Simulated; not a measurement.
# 2H-WS2 on NbC(111): work function and capacitance, part 3 of 5

How does 2H-WS2 on NbC(111) act as a gate dielectric or work-function layer?

Plane-wave DFT, PBE-D3(BJ), built-in PAW.

So far, work function, upper face (eV): step 2 (the bare metal) 4.38; step 3 (10 atoms, units 1) 4.28.

### 7. Film on the metal, relaxed, 13 atoms, units 2

This step: plane-wave DFT, PBE-D3(BJ), built-in PAW.

System of this step: 2 units of 2H-WS2 on NbC(111). The cell holds 13 atoms: 4 Nb, 3 C, 4 S and 2 W. Cell: a = 3.180 Å, b = 3.180 Å, c = 38.756 Å, α = 90.0°, β = 90.0°, γ = 120.0°. Regions: metal, 7 atoms (4 Nb and 3 C); film, 6 atoms (4 S and 2 W). Vacuum lies along c.

The next thickness, treated alike, to see whether the work function has settled and what the added layers screen.

The input, input.yaml:

```yaml
crystal:
  lattice:
    - [3.18, 0.0, 0.0]
    - [-1.59, 2.753960784, 0.0]
    - [0.0, 0.0, 38.7560245811]
  atoms:
    - { symbol: Nb, position: [0.66666667, 0.33333333, 0.2322219603] }
    - { symbol: C, position: [0.0, 0.0, 0.2653556653] }
    - { symbol: Nb, position: [0.33333333, 0.66666667, 0.2984893703] }
    - { symbol: C, position: [0.66666667, 0.33333333, 0.3316230753] }
    - { symbol: Nb, position: [0.0, 0.0, 0.3647567803] }
    - { symbol: C, position: [0.33333333, 0.66666667, 0.3978904853] }
    - { symbol: Nb, position: [0.66666667, 0.33333333, 0.4310241903] }
    - { symbol: S, position: [3.3e-09, 0.9999999967, 0.5110117544] }
    - { symbol: W, position: [0.6666666733, 0.3333333267, 0.5558514957] }
    - { symbol: S, position: [3.3e-09, 0.9999999967, 0.600691237] }
    - { symbol: S, position: [0.6666666733, 0.3333333267, 0.6780985571] }
    - { symbol: W, position: [3.3e-09, 0.9999999967, 0.7229382984] }
    - { symbol: S, position: [0.6666666733, 0.3333333267, 0.7677780397] }
kpoints:
  mp_grid: { grid: [12, 12, 1] }
hamiltonian:
  xc: pbe
  dispersion: d3bj
scf:
  occupations: { method: fermi_dirac, width: 0.1 }
  convergence: { dr2_threshold: 1.0e-09 }
efield:
  axis: 3
  dipole_correction: true
  ramp_position: 0.97
  ramp_width: 0.06
relax:
  f_tol: 0.01
  max_steps: 90
  constraints: [{ sites: [0, 1, 2] }]
output:
  dos: { projected: true, e_range: [-8, 6] }
  bader: true
  write_potential: true
  write_density: true
  volumetric_format: npy
  elf: true
```

Launch:

```sh
$ dft run input.yaml --threads 4 --pin off --max-ram 12288MiB --backend cpu --events-out ev --progress --plain --runs-dir out
```

Numbers of over 12 decimals in the logs are rounded to 6 here.

Log:

```text
[...]
Crystal: 13 atoms, lattice volume = 339.410 Å³
Basis set: ecut = 420 eV, 6669 PW (Γ), exchange–correlation on 48×48×540 points (8 copies of the dense FFT grid, shifted against one another)
Bands: 71, of which v1, the nominal top of the filled ones, is band 58 counted from 1 (57 counted from 0)
Symmetry: 6 space group operations
[...]
k-points: 19 of 144 (time reversal used)
[...]
SCF iter   1: F=—  HF=-43350.612988 eV  |F-HF|=—  |Δ(HF+E_count)|=         —  Δρ=5.96e-3  dr2=1.68e0  ethr=1.77e-3  p=-0.005 e·Å  D=-2.56e-3 V/Å  ΔV_dip=0.10 eV  dr2_dipole=2.64e-1  V_vac-E_F(+/−)=4.84/4.74 eV  ⟨swp⟩=7.2  Hψ=6077  notcnv=0
[...]
SCF iter  16: F=-43350.579111 eV  HF=-43350.579111 eV  |F-HF|=1.82e-10  |Δ(HF+E_count)|=   1.37e-9  Δρ=2.78e-7  dr2=9.71e-10  ethr=1.00e-12  p=-0.015 e·Å  D=-8.05e-3 V/Å  ΔV_dip=0.31 eV  dr2_dipole=1.83e-10  V_vac-E_F(+/−)=4.81/4.50 eV  ⟨swp⟩=9.5  Hψ=8378  notcnv=0
SCF 1 converged in 16 iterations: F = -43350.579111 eV  dr2 = 9.71e-10
[...]
relax step   1: F+E_penalty+E_count = -43350.57911080 eV  Δ(F+E_penalty+E_count) = +0.000e0 eV  max|allowed force component| = 2.679e0 eV/Å  Δτ_max = 0.0000 Å  (16 SCF iters, accepted)
[...]
SCF iter  16: F=-43351.607121 eV  HF=-43351.607121 eV  |F-HF|=4.51e-10  |Δ(HF+E_count)|=   1.09e-9  Δρ=2.37e-7  dr2=2.72e-10  ethr=1.00e-12  p=0.002 e·Å  D=8.11e-4 V/Å  ΔV_dip=-0.03 eV  dr2_dipole=1.03e-11  V_vac-E_F(+/−)=4.45/4.48 eV  ⟨swp⟩=9.6  Hψ=8465  notcnv=0
SCF 2 converged in 16 iterations: F = -43351.607121 eV  dr2 = 2.72e-10
[...]
relax step   2: F+E_penalty+E_count = -43351.60712120 eV  Δ(F+E_penalty+E_count) = -1.028e0 eV  max|allowed force component| = 5.555e-1 eV/Å  Δτ_max = 0.1950 Å  (16 SCF iters, accepted)
[...]
SCF iter  14: F=-43351.690464 eV  HF=-43351.690464 eV  |F-HF|=4.07e-10  |Δ(HF+E_count)|=  1.60e-10  Δρ=2.37e-7  dr2=7.20e-10  ethr=1.00e-12  p=0.001 e·Å  D=7.89e-4 V/Å  ΔV_dip=-0.03 eV  dr2_dipole=3.83e-12  V_vac-E_F(+/−)=4.45/4.48 eV  ⟨swp⟩=7.9  Hψ=8977  notcnv=0
SCF 3 converged in 14 iterations: F = -43351.690464 eV  dr2 = 7.20e-10
relax step   3: F+E_penalty+E_count = -43351.69046438 eV  Δ(F+E_penalty+E_count) = -8.334e-2 eV  max|allowed force component| = 3.207e-1 eV/Å  Δτ_max = 0.1929 Å  (14 SCF iters, accepted)
[... from here on, the SCF cycles and remarks between the steps are left out ...]
relax step   4: F+E_penalty+E_count = -43351.76346669 eV  Δ(F+E_penalty+E_count) = -7.300e-2 eV  max|allowed force component| = 2.537e-1 eV/Å  Δτ_max = 0.1952 Å  (13 SCF iters, accepted)
relax step   5: F+E_penalty+E_count = -43351.84586352 eV  Δ(F+E_penalty+E_count) = -8.240e-2 eV  max|allowed force component| = 3.665e-1 eV/Å  Δτ_max = 0.1951 Å  (13 SCF iters, accepted)
relax step   6: F+E_penalty+E_count = -43351.94271762 eV  Δ(F+E_penalty+E_count) = -9.685e-2 eV  max|allowed force component| = 4.137e-1 eV/Å  Δτ_max = 0.1950 Å  (14 SCF iters, accepted)
relax step   7: F+E_penalty+E_count = -43352.04895032 eV  Δ(F+E_penalty+E_count) = -1.062e-1 eV  max|allowed force component| = 4.074e-1 eV/Å  Δτ_max = 0.1939 Å  (14 SCF iters, accepted)
relax step   8: F+E_penalty+E_count = -43352.15346978 eV  Δ(F+E_penalty+E_count) = -1.045e-1 eV  max|allowed force component| = 4.378e-1 eV/Å  Δτ_max = 0.1949 Å  (13 SCF iters, accepted)
relax step   9: F+E_penalty+E_count = -43352.21996123 eV  Δ(F+E_penalty+E_count) = -6.649e-2 eV  max|allowed force component| = 4.394e-1 eV/Å  Δτ_max = 0.1948 Å  (12 SCF iters, accepted)
relax step  10: F+E_penalty+E_count = -43352.25842044 eV  Δ(F+E_penalty+E_count) = -3.846e-2 eV  max|allowed force component| = 1.581e-1 eV/Å  Δτ_max = 0.1949 Å  (14 SCF iters, accepted)
relax step  11: F+E_penalty+E_count = -43352.28526462 eV  Δ(F+E_penalty+E_count) = -2.684e-2 eV  max|allowed force component| = 6.427e-2 eV/Å  Δτ_max = 0.1950 Å  (16 SCF iters, accepted)
relax step  12: F+E_penalty+E_count = -43352.31173773 eV  Δ(F+E_penalty+E_count) = -2.647e-2 eV  max|allowed force component| = 5.285e-2 eV/Å  Δτ_max = 0.1908 Å  (13 SCF iters, accepted)
relax step  13: F+E_penalty+E_count = -43352.33809803 eV  Δ(F+E_penalty+E_count) = -2.636e-2 eV  max|allowed force component| = 7.040e-2 eV/Å  Δτ_max = 0.1915 Å  (12 SCF iters, accepted)
relax step  14: F+E_penalty+E_count = -43352.36233036 eV  Δ(F+E_penalty+E_count) = -2.423e-2 eV  max|allowed force component| = 4.128e-2 eV/Å  Δτ_max = 0.1942 Å  (12 SCF iters, accepted)
relax step  15: F+E_penalty+E_count = -43352.37973714 eV  Δ(F+E_penalty+E_count) = -1.741e-2 eV  max|allowed force component| = 3.178e-2 eV/Å  Δτ_max = 0.1943 Å  (11 SCF iters, accepted)
relax step  16: F+E_penalty+E_count = -43352.37871919 eV  Δ(F+E_penalty+E_count) = +1.018e-3 eV  max|allowed force component| = 2.761e-1 eV/Å  Δτ_max = 0.1787 Å  (12 SCF iters, rejected (line search))
relax step  17: F+E_penalty+E_count = -43352.38424644 eV  Δ(F+E_penalty+E_count) = -4.509e-3 eV  max|allowed force component| = 3.041e-2 eV/Å  Δτ_max = 0.0851 Å  (11 SCF iters, accepted)
relax step  18: F+E_penalty+E_count = -43352.38559780 eV  Δ(F+E_penalty+E_count) = -1.351e-3 eV  max|allowed force component| = 2.741e-2 eV/Å  Δτ_max = 0.0977 Å  (10 SCF iters, accepted)
relax step  19: F+E_penalty+E_count = -43352.38316569 eV  Δ(F+E_penalty+E_count) = +2.432e-3 eV  max|allowed force component| = 1.888e-1 eV/Å  Δτ_max = 0.0322 Å  (11 SCF iters, rejected (line search))
SCF iter   1: F=—  HF=-43352.388560 eV  |F-HF|=—  |Δ(HF+E_count)|=         —  Δρ=1.70e-3  dr2=2.63e-2  ethr=2.26e-4  p=0.005 e·Å  D=2.70e-3 V/Å  ΔV_dip=-0.10 eV  dr2_dipole=4.76e-4  V_vac-E_F(+/−)=4.38/4.49 eV  ⟨swp⟩=2.1  Hψ=2613  notcnv=0
[...]
SCF iter  10: F=-43352.385783 eV  HF=-43352.385783 eV  |F-HF|=1.52e-9  |Δ(HF+E_count)|=   1.39e-8  Δρ=3.83e-7  dr2=8.49e-10  ethr=1.00e-12  p=0.005 e·Å  D=2.72e-3 V/Å  ΔV_dip=-0.11 eV  dr2_dipole=7.33e-11  V_vac-E_F(+/−)=4.39/4.49 eV  ⟨swp⟩=10.6  Hψ=9774  notcnv=0
SCF 20 converged in 10 iterations: F = -43352.385783 eV  dr2 = 8.49e-10
relax step  20: F+E_penalty+E_count = -43352.38578330 eV  Δ(F+E_penalty+E_count) = -1.855e-4 eV  max|allowed force component| = 1.735e-3 eV/Å  Δτ_max = 0.0102 Å  (10 SCF iters, accepted)
[...]
SCF converged after 10 iterations
Free energy (F): -43352.385783 eV
[...]
Internal energy: -43352.233437 eV  (E = F + TS)
E sigma→0 (E₀):  -43352.309610 eV
Entropy (-TS):   -0.152347 eV (-11.719 meV/atom)
Fermi energy:    6.758461 eV
Dipole field:    D = 0.002732 V/Å  (p = 0.005124 e·Å, saw-weighted, corrected)
Work function:   Φ+ = 4.3890 eV   Φ− = 4.4949 eV
[...]
--- Forces (eV/Å), atoms counted from 1 ---
  atom   1  Nb     0.00000000    -0.00000000     2.28753903
  atom   2  C     -0.00000000     0.00000000    -1.45328356
  atom   3  Nb    -0.00000000     0.00000000    -0.83474737
  atom   4  C      0.00000000     0.00000000    -0.00154939
  atom   5  Nb    -0.00000000     0.00000000     0.00075745
  atom   6  C      0.00000000    -0.00000000    -0.00114929
  atom   7  Nb     0.00000000     0.00000000     0.00108053
  atom   8  S      0.00000000    -0.00000000    -0.00173454
  atom   9  W      0.00000000    -0.00000000     0.00063632
  atom  10  S      0.00000000     0.00000000     0.00048981
  atom  11  S      0.00000000     0.00000000     0.00065522
  atom  12  W      0.00000000    -0.00000000     0.00126390
  atom  13  S     -0.00000000     0.00000000     0.00005035
  max |Σ_I F_I| component: 8.46e-6 eV/Å
--- Band table (eV; the first three rows and the last of 19) ---
  k-point 0: bands = [... 54 lower, 5.5905, 5.5905, 5.8750, 6.3135, 6.5766, 6.5766, 6.7286, 6.7286, ... 9 higher]
  k-point 1: bands = [... 54 lower, 5.5588, 5.6708, 5.8167, 6.2231, 6.3661, 6.4763, 6.9447, 7.0127, ... 9 higher]
  k-point 2: bands = [... 54 lower, 5.1214, 5.8279, 5.9525, 6.0421, 6.4493, 6.6359, 6.9093, 7.2647, ... 9 higher]
  k-point 18: bands = [... 54 lower, 6.0803, 6.0907, 6.3276, 6.5261, 7.0230, 7.2456, 7.4856, 8.0618, ... 9 higher]
--- Relaxed structure (20 steps of the walk, 18 accepted, 0 SCFs on fresh bases) ---
  F+E_penalty+E_count = -43352.38578330 eV   max|allowed force component| = 1.735e-3 eV/Å
  atoms:
    - { symbol: Nb, position: [0.666667, 0.333333, 0.232222] }
    - { symbol: C, position: [-7.047390718080502e-17, 1.7080354447704884e-17, 0.265356] }
    - { symbol: Nb, position: [0.333333, 0.666667, 0.298489] }
    - { symbol: C, position: [0.666667, 0.333333, 0.332073] }
    - { symbol: Nb, position: [-6.888887174325507e-17, 1.7080354447704884e-17, 0.365928] }
    - { symbol: C, position: [0.333333, 0.666667, 0.398379] }
    - { symbol: Nb, position: [0.666667, 0.333333, 0.428311] }
    - { symbol: S, position: [-1.1102230246251565e-16, 1.0, 0.476602] }
    - { symbol: W, position: [0.666667, 0.333333, 0.518585] }
    - { symbol: S, position: [-1.1102230246251565e-16, 1.0, 0.558867] }
    - { symbol: S, position: [0.666667, 0.333333, 0.633736] }
    - { symbol: W, position: [-1.1102230246251565e-16, 1.0, 0.674156] }
    - { symbol: S, position: [0.666667, 0.333333, 0.714626] }
--- Bader charges: 13 sites ---
  site symbol  charge [e]  shift [e]
     0     Nb      0.8683     0.0008
     1      C     -1.7500     0.0015
     2     Nb      1.7481     0.0015
     3      C     -1.7305     0.0015
     4     Nb      1.7416     0.0015
     5      C     -1.7613     0.0015
     6     Nb      1.3929     0.0011
     7      S     -1.0953     0.0023
     8      W      1.2567     0.0044
     9      S     -0.6663     0.0025
    10      S     -0.6915     0.0024
    11      W      1.3757     0.0049
    12      S     -0.6885     0.0024
  estimated error of the sums over rays = 4.7e-4 e
```

It took 6.4 min on 4 threads of Arm Neoverse V1, shared host; peak memory 1.2 GiB.

The steps of the relaxation:

```tsv
step	energy less that of the first step (eV)	largest force component (eV/Å)
1	0.0000	2.6793
2	-1.0280	0.5555
3	-1.1114	0.3207
4	-1.1844	0.2537
5	-1.2668	0.3665
6	-1.3636	0.4137
7	-1.4698	0.4074
8	-1.5744	0.4378
9	-1.6409	0.4394
10	-1.6793	0.1581
11	-1.7062	0.0643
12	-1.7326	0.0528
13	-1.7590	0.0704
14	-1.7832	0.0413
15	-1.8006	0.0318
16	-1.7996	0.2761
17	-1.8051	0.0304
18	-1.8065	0.0274
19	-1.8041	0.1888
20	-1.8067	0.0017
```

Relaxation steps 16, 19 were tried and not accepted.

The run keeps the 6 symmetry operations that it works with, so distortions that break them were not tested.

The atoms that moved most (Å):

```tsv
atom	dx	dy	dz	length
S13	0.000	0.000	-2.060	2.060
W12	0.000	0.000	-1.891	1.891
S11	0.000	0.000	-1.719	1.719
S10	0.000	0.000	-1.621	1.621
W9	0.000	0.000	-1.444	1.444
S8	0.000	0.000	-1.334	1.334
Nb7	0.000	0.000	-0.105	0.105
Nb5	0.000	0.000	0.045	0.045
```

This step gave:

- energy at zero smearing: -43352.3096 eV
- work function, upper face: 4.389 eV
- work function, lower face: 4.495 eV
- dipole along the normal: 0.005124 e·Å
- step between the vacuum levels: -0.1059 eV

The density of states has structure finer than the step of the table below, so its rows give means over 0.25 eV, whole bins alone (the curve runs from -8 to 1.26 eV). Peaks (eV: height): -5.680: 14.9, -5.470: 15.4, -4.670: 23.9, -4.460: 26.5, -4.280: 18.0, -4.070: 15.2, 1.230: 18.2.

The density of states by energy, zero at the Fermi level; means over each step:

energy (eV), density of states (states/eV a cell) and a bar from the least value:
```
    -7.75        2.0 #
    -7.50        5.4 ########
    -7.25        3.8 #####
    -7.00        5.4 ########
    -6.75        4.9 #######
    -6.50        5.2 ########
    -6.25        4.2 #####
    -6.00        5.8 #########
    -5.75        9.1 ################
    -5.50        8.9 ################
    -5.25        5.6 ########
    -5.00       10.1 ##################
    -4.75       15.7 ##############################
    -4.50       13.5 #########################
    -4.25       14.1 ###########################
    -4.00       13.1 ########################
    -3.75        9.8 #################
    -3.50       10.2 ##################
    -3.25        5.9 #########
    -3.00        4.0 #####
    -2.75        6.2 ##########
    -2.50        5.1 #######
    -2.25        6.3 ##########
    -2.00        4.5 ######
    -1.75        2.8 ##
    -1.50        1.7 
    -1.25        2.6 ##
    -1.00        7.2 ############
    -0.75        4.0 #####
    -0.50        4.4 ######
    -0.25        5.9 #########
     0.00        4.1 #####
     0.25        4.9 #######
     0.50        6.4 ##########
     0.75        7.7 #############
     1.00       11.1 ####################
```

Projected DOS per atom over height of the atomic layer and energy from the Fermi level. Layers: Nb C Nb C Nb C Nb S W S S W S from below.

Values in states/eV, 22 rows by 13 columns, each cell a mean:
```
1.19 0.20 0.88 0.20 0.94 0.23 1.16 0.34 1.84 0.43 0.40 1.70 0.49
0.98 0.18 0.54 0.20 0.73 0.26 0.95 0.37 1.57 0.27 0.13 0.48 0.10
0.99 0.12 0.41 0.10 0.57 0.14 0.78 0.29 0.99 0.16 0.02 0.05 0.01
1.86 0.11 0.35 0.07 0.32 0.08 0.85 0.16 0.60 0.08 0.00 0.01 0.00
1.87 0.09 0.38 0.13 0.26 0.07 0.75 0.09 0.31 0.05 0.00 0.01 0.00
1.79 0.22 0.71 0.52 0.53 0.23 0.98 0.08 0.38 0.12 0.04 0.08 0.01
0.18 0.02 0.12 0.05 0.16 0.04 0.25 0.03 0.11 0.06 0.12 0.48 0.08
0.30 0.08 0.20 0.17 0.27 0.10 0.41 0.05 0.33 0.18 0.28 1.29 0.33
0.32 0.27 0.18 0.44 0.25 0.16 0.41 0.09 1.00 0.38 0.35 1.33 0.38
0.21 0.20 0.18 0.24 0.18 0.08 0.24 0.11 1.43 0.56 0.82 0.21 0.88
0.43 0.33 0.31 0.31 0.27 0.11 0.19 0.09 0.19 0.20 1.14 0.58 1.22
1.03 1.08 0.72 0.58 0.54 0.36 0.40 0.39 0.63 0.91 1.12 0.87 1.08
0.85 1.65 1.51 1.24 1.09 0.84 0.93 0.31 0.74 1.32 0.64 0.74 0.58
0.52 1.24 1.50 1.60 1.59 1.79 1.05 0.63 0.78 0.96 0.63 0.74 0.59
0.37 0.94 0.93 0.77 1.35 1.63 0.91 0.76 0.90 1.14 0.98 0.94 1.08
0.22 0.44 0.42 0.41 0.45 0.54 0.43 0.81 0.67 0.74 0.46 0.53 0.59
0.29 0.58 0.56 0.42 0.51 0.65 0.55 0.94 0.70 0.82 1.12 1.09 1.22
0.08 0.16 0.34 0.43 0.44 0.38 0.32 0.50 0.34 0.57 0.53 0.42 0.51
0.06 0.11 0.25 0.28 0.33 0.25 0.24 0.58 0.50 0.85 0.58 0.47 0.55
0.02 0.05 0.10 0.10 0.14 0.10 0.18 0.74 0.44 0.49 0.91 1.01 0.78
0.00 0.00 0.01 0.01 0.04 0.07 0.31 1.34 0.68 0.43 0.60 0.59 0.51
0.00 0.00 0.00 0.01 0.03 0.05 0.19 0.83 0.46 0.27 0.24 0.19 0.19
```
Columns: height of the atomic layer (Å) from 9 to 27.7 (not evenly spaced); rows upwards: energy from the Fermi level (eV) from -7.95 to 1.18.

ELF in the ca plane at fractional y = 0.333, with atoms of Nb and C and W and S within 0.2 Å of it. It is the smooth field of the valence electrons, not physical close to the nuclei.

Ten even steps from '0' (0.00) to '9' (0.76), each cell a mean:
```
00000000000000111136763354213699852224435773
00000000000000000179897223237986995223269898
00000000000000000288378212248941796322278379
00000000000000000169897223226987984223259897
00000000000000111135653454223589842125435663
00000000000001244433224774233245323335763222
00000000000012356664346874343223224435885334
00000000000001234332224774232246423335753222
```
Columns run along c (16.0 Å, from fractional 0.04 to 0.46 of the cell), rows up along a (3.2 Å). Atoms in or near the plane, at fractional coordinates: Nb at (0.23, 0.67), C at (0.33, 0.67), Nb at (0.43, 0.67).

Electrostatic potential energy in the ca plane at fractional y = 0.333, with atoms of Nb and C and W and S within 0.2 Å of it. With pseudopotentials it is smooth inside the atoms' cores, unlike the true potential.

Ten even steps from '0' (-62 eV) to '9' (10 eV), each cell a mean:
```
68999889888888899864468999885447899999998667
16899999623799999730026899862013799999985444
05899998400699999610005899850002799999984554
26899999734899999730026899862014799999985445
68999888888988899875568999986557899999998778
99998778899877789998899988898889988999999999
99988767899876788999999988899999888999999999
89998778999877789988889988888888988999999999
```
Columns run along c (16.0 Å, from fractional 0.25 to 0.66 of the cell; values clipped at the 3rd and 97th percentile), rows up along a (3.2 Å). Atoms in or near the plane, at fractional coordinates: C at (0.33, 0.67), Nb at (0.43, 0.67), W at (0.52, 0.67), S at (0.63, 0.67).

Valence density in the ca plane at fractional y = 0.333, with atoms of Nb and C and W and S within 0.2 Å of it. It is the smooth field of the valence electrons, not physical close to the nuclei.

Ten even steps from '0' (0.0 e/Å³) to '9' (5.0 e/Å³), each cell a mean:
```
00000000000000000002331000000011100000012321
00000000000000000027983000000123210000027983
00000000000000000039994100000233210000039994
00000000000000000026873000000122210000026973
00000000000000000001221000000011100000012220
00000000000000000000000000111000001100000000
00000000000000000000000011111000001111100000
00000000000000000000000000010000001100000000
```
Columns run along c (16.0 Å, from fractional 0.04 to 0.46 of the cell), rows up along a (3.2 Å). Atoms in or near the plane, at fractional coordinates: Nb at (0.23, 0.67), C at (0.33, 0.67), Nb at (0.43, 0.67).

The relaxation took 20 steps and lowered the energy by 1.8 eV; the largest force on the free atoms ends at 0.0017 eV/Å.

The work function is now 4.39 eV, +0.01 eV from the bare metal.

### 8. Atoms held, 13 atoms, units 2, field 0.1 V/Å

The input, input.yaml:

```yaml
crystal:
  lattice:
    - [3.18, 0.0, 0.0]
    - [-1.59, 2.753960784, 0.0]
    - [0.0, 0.0, 38.7560245811]
  atoms:
    - { symbol: Nb, position: [0.6666666667, 0.3333333333, 0.2322219603] }
    - { symbol: C, position: [0.0, 0.0, 0.2653556653] }
    - { symbol: Nb, position: [0.3333333333, 0.6666666667, 0.2984893703] }
    - { symbol: C, position: [0.6666666667, 0.3333333333, 0.3320732807] }
    - { symbol: Nb, position: [0.0, 0.0, 0.3659282111] }
    - { symbol: C, position: [0.3333333333, 0.6666666667, 0.3983785962] }
    - { symbol: Nb, position: [0.6666666667, 0.3333333333, 0.4283114907] }
    - { symbol: S, position: [0.0, 1.0, 0.4766023089] }
    - { symbol: W, position: [0.6666666667, 0.3333333333, 0.5185851846] }
    - { symbol: S, position: [0.0, 1.0, 0.5588670072] }
    - { symbol: S, position: [0.6666666667, 0.3333333333, 0.6337357674] }
    - { symbol: W, position: [0.0, 1.0, 0.6741563898] }
    - { symbol: S, position: [0.6666666667, 0.3333333333, 0.714626364] }
kpoints:
  mp_grid: { grid: [12, 12, 1] }
hamiltonian:
  xc: pbe
  dispersion: d3bj
scf:
  occupations: { method: fermi_dirac, width: 0.1 }
  convergence: { dr2_threshold: 1.0e-10 }
efield:
  axis: 3
  dipole_correction: true
  ramp_position: 0.9146
  ramp_width: 0.1024
  amplitude: 0.1
output:
  write_potential: true
  write_density: true
  volumetric_format: npy
```

Log:

```text
[...]
Crystal: 13 atoms, lattice volume = 339.410 Å³
Basis set: ecut = 420 eV, 6669 PW (Γ)
Bands: 71, of which v1, the nominal top of the filled ones, is band 58 counted from 1 (57 counted from 0)
Symmetry: 6 space group operations
[...]
k-points: 19 of 144 (time reversal used)
[...]
k-point 0: bands = [... 54 lower, 5.5481, 5.5481, 5.8665, 6.2517, 6.5346, 6.5346, 6.6866, 6.6866, ... 9 higher]
  k-point 1: bands = [... 54 lower, 5.5591, 5.6285, 5.7811, 6.1763, 6.3166, 6.4344, 6.8988, 6.9707, ... 9 higher]
  k-point 2: bands = [... 54 lower, 5.1388, 5.7828, 5.9103, 5.9981, 6.4059, 6.5939, 6.8638, 7.2202, ... 9 higher]
  k-point 18: bands = [... 54 lower, 6.0383, 6.0514, 6.2855, 6.4842, 6.9820, 7.2697, 7.4433, 8.0232, ... 9 higher]
[key lines of the parts left out:]
SCF converged after 19 iterations
Free energy (F): -43352.391453 eV
Fermi energy:    6.716109 eV
Dipole field:    D = 0.057465 V/Å  (p = 0.107787 e·Å, saw-weighted, corrected)
```

The job ended after 33 s (4 threads; peak memory 1.1 GiB; 2.2 min of CPU time).

The dipole is 0.108 e·Å.

(Part 3 of 5 ends here.)

[Logs are printed without paths, hosts, clocks, repeated set-up lines and the standing remarks that a program may print on its own settings, such as how far it seeks lower states.]

[Hosts, paths, dates, database ids (printed as entryN), source tags and the programs' standing remarks are cut or masked in the printed files.]

[Maps of the electrostatic potential energy from the program leave out the sawtooth potential of an applied field or a dipole correction, so their vacuum need not be flat; planar profiles and work functions include it.]
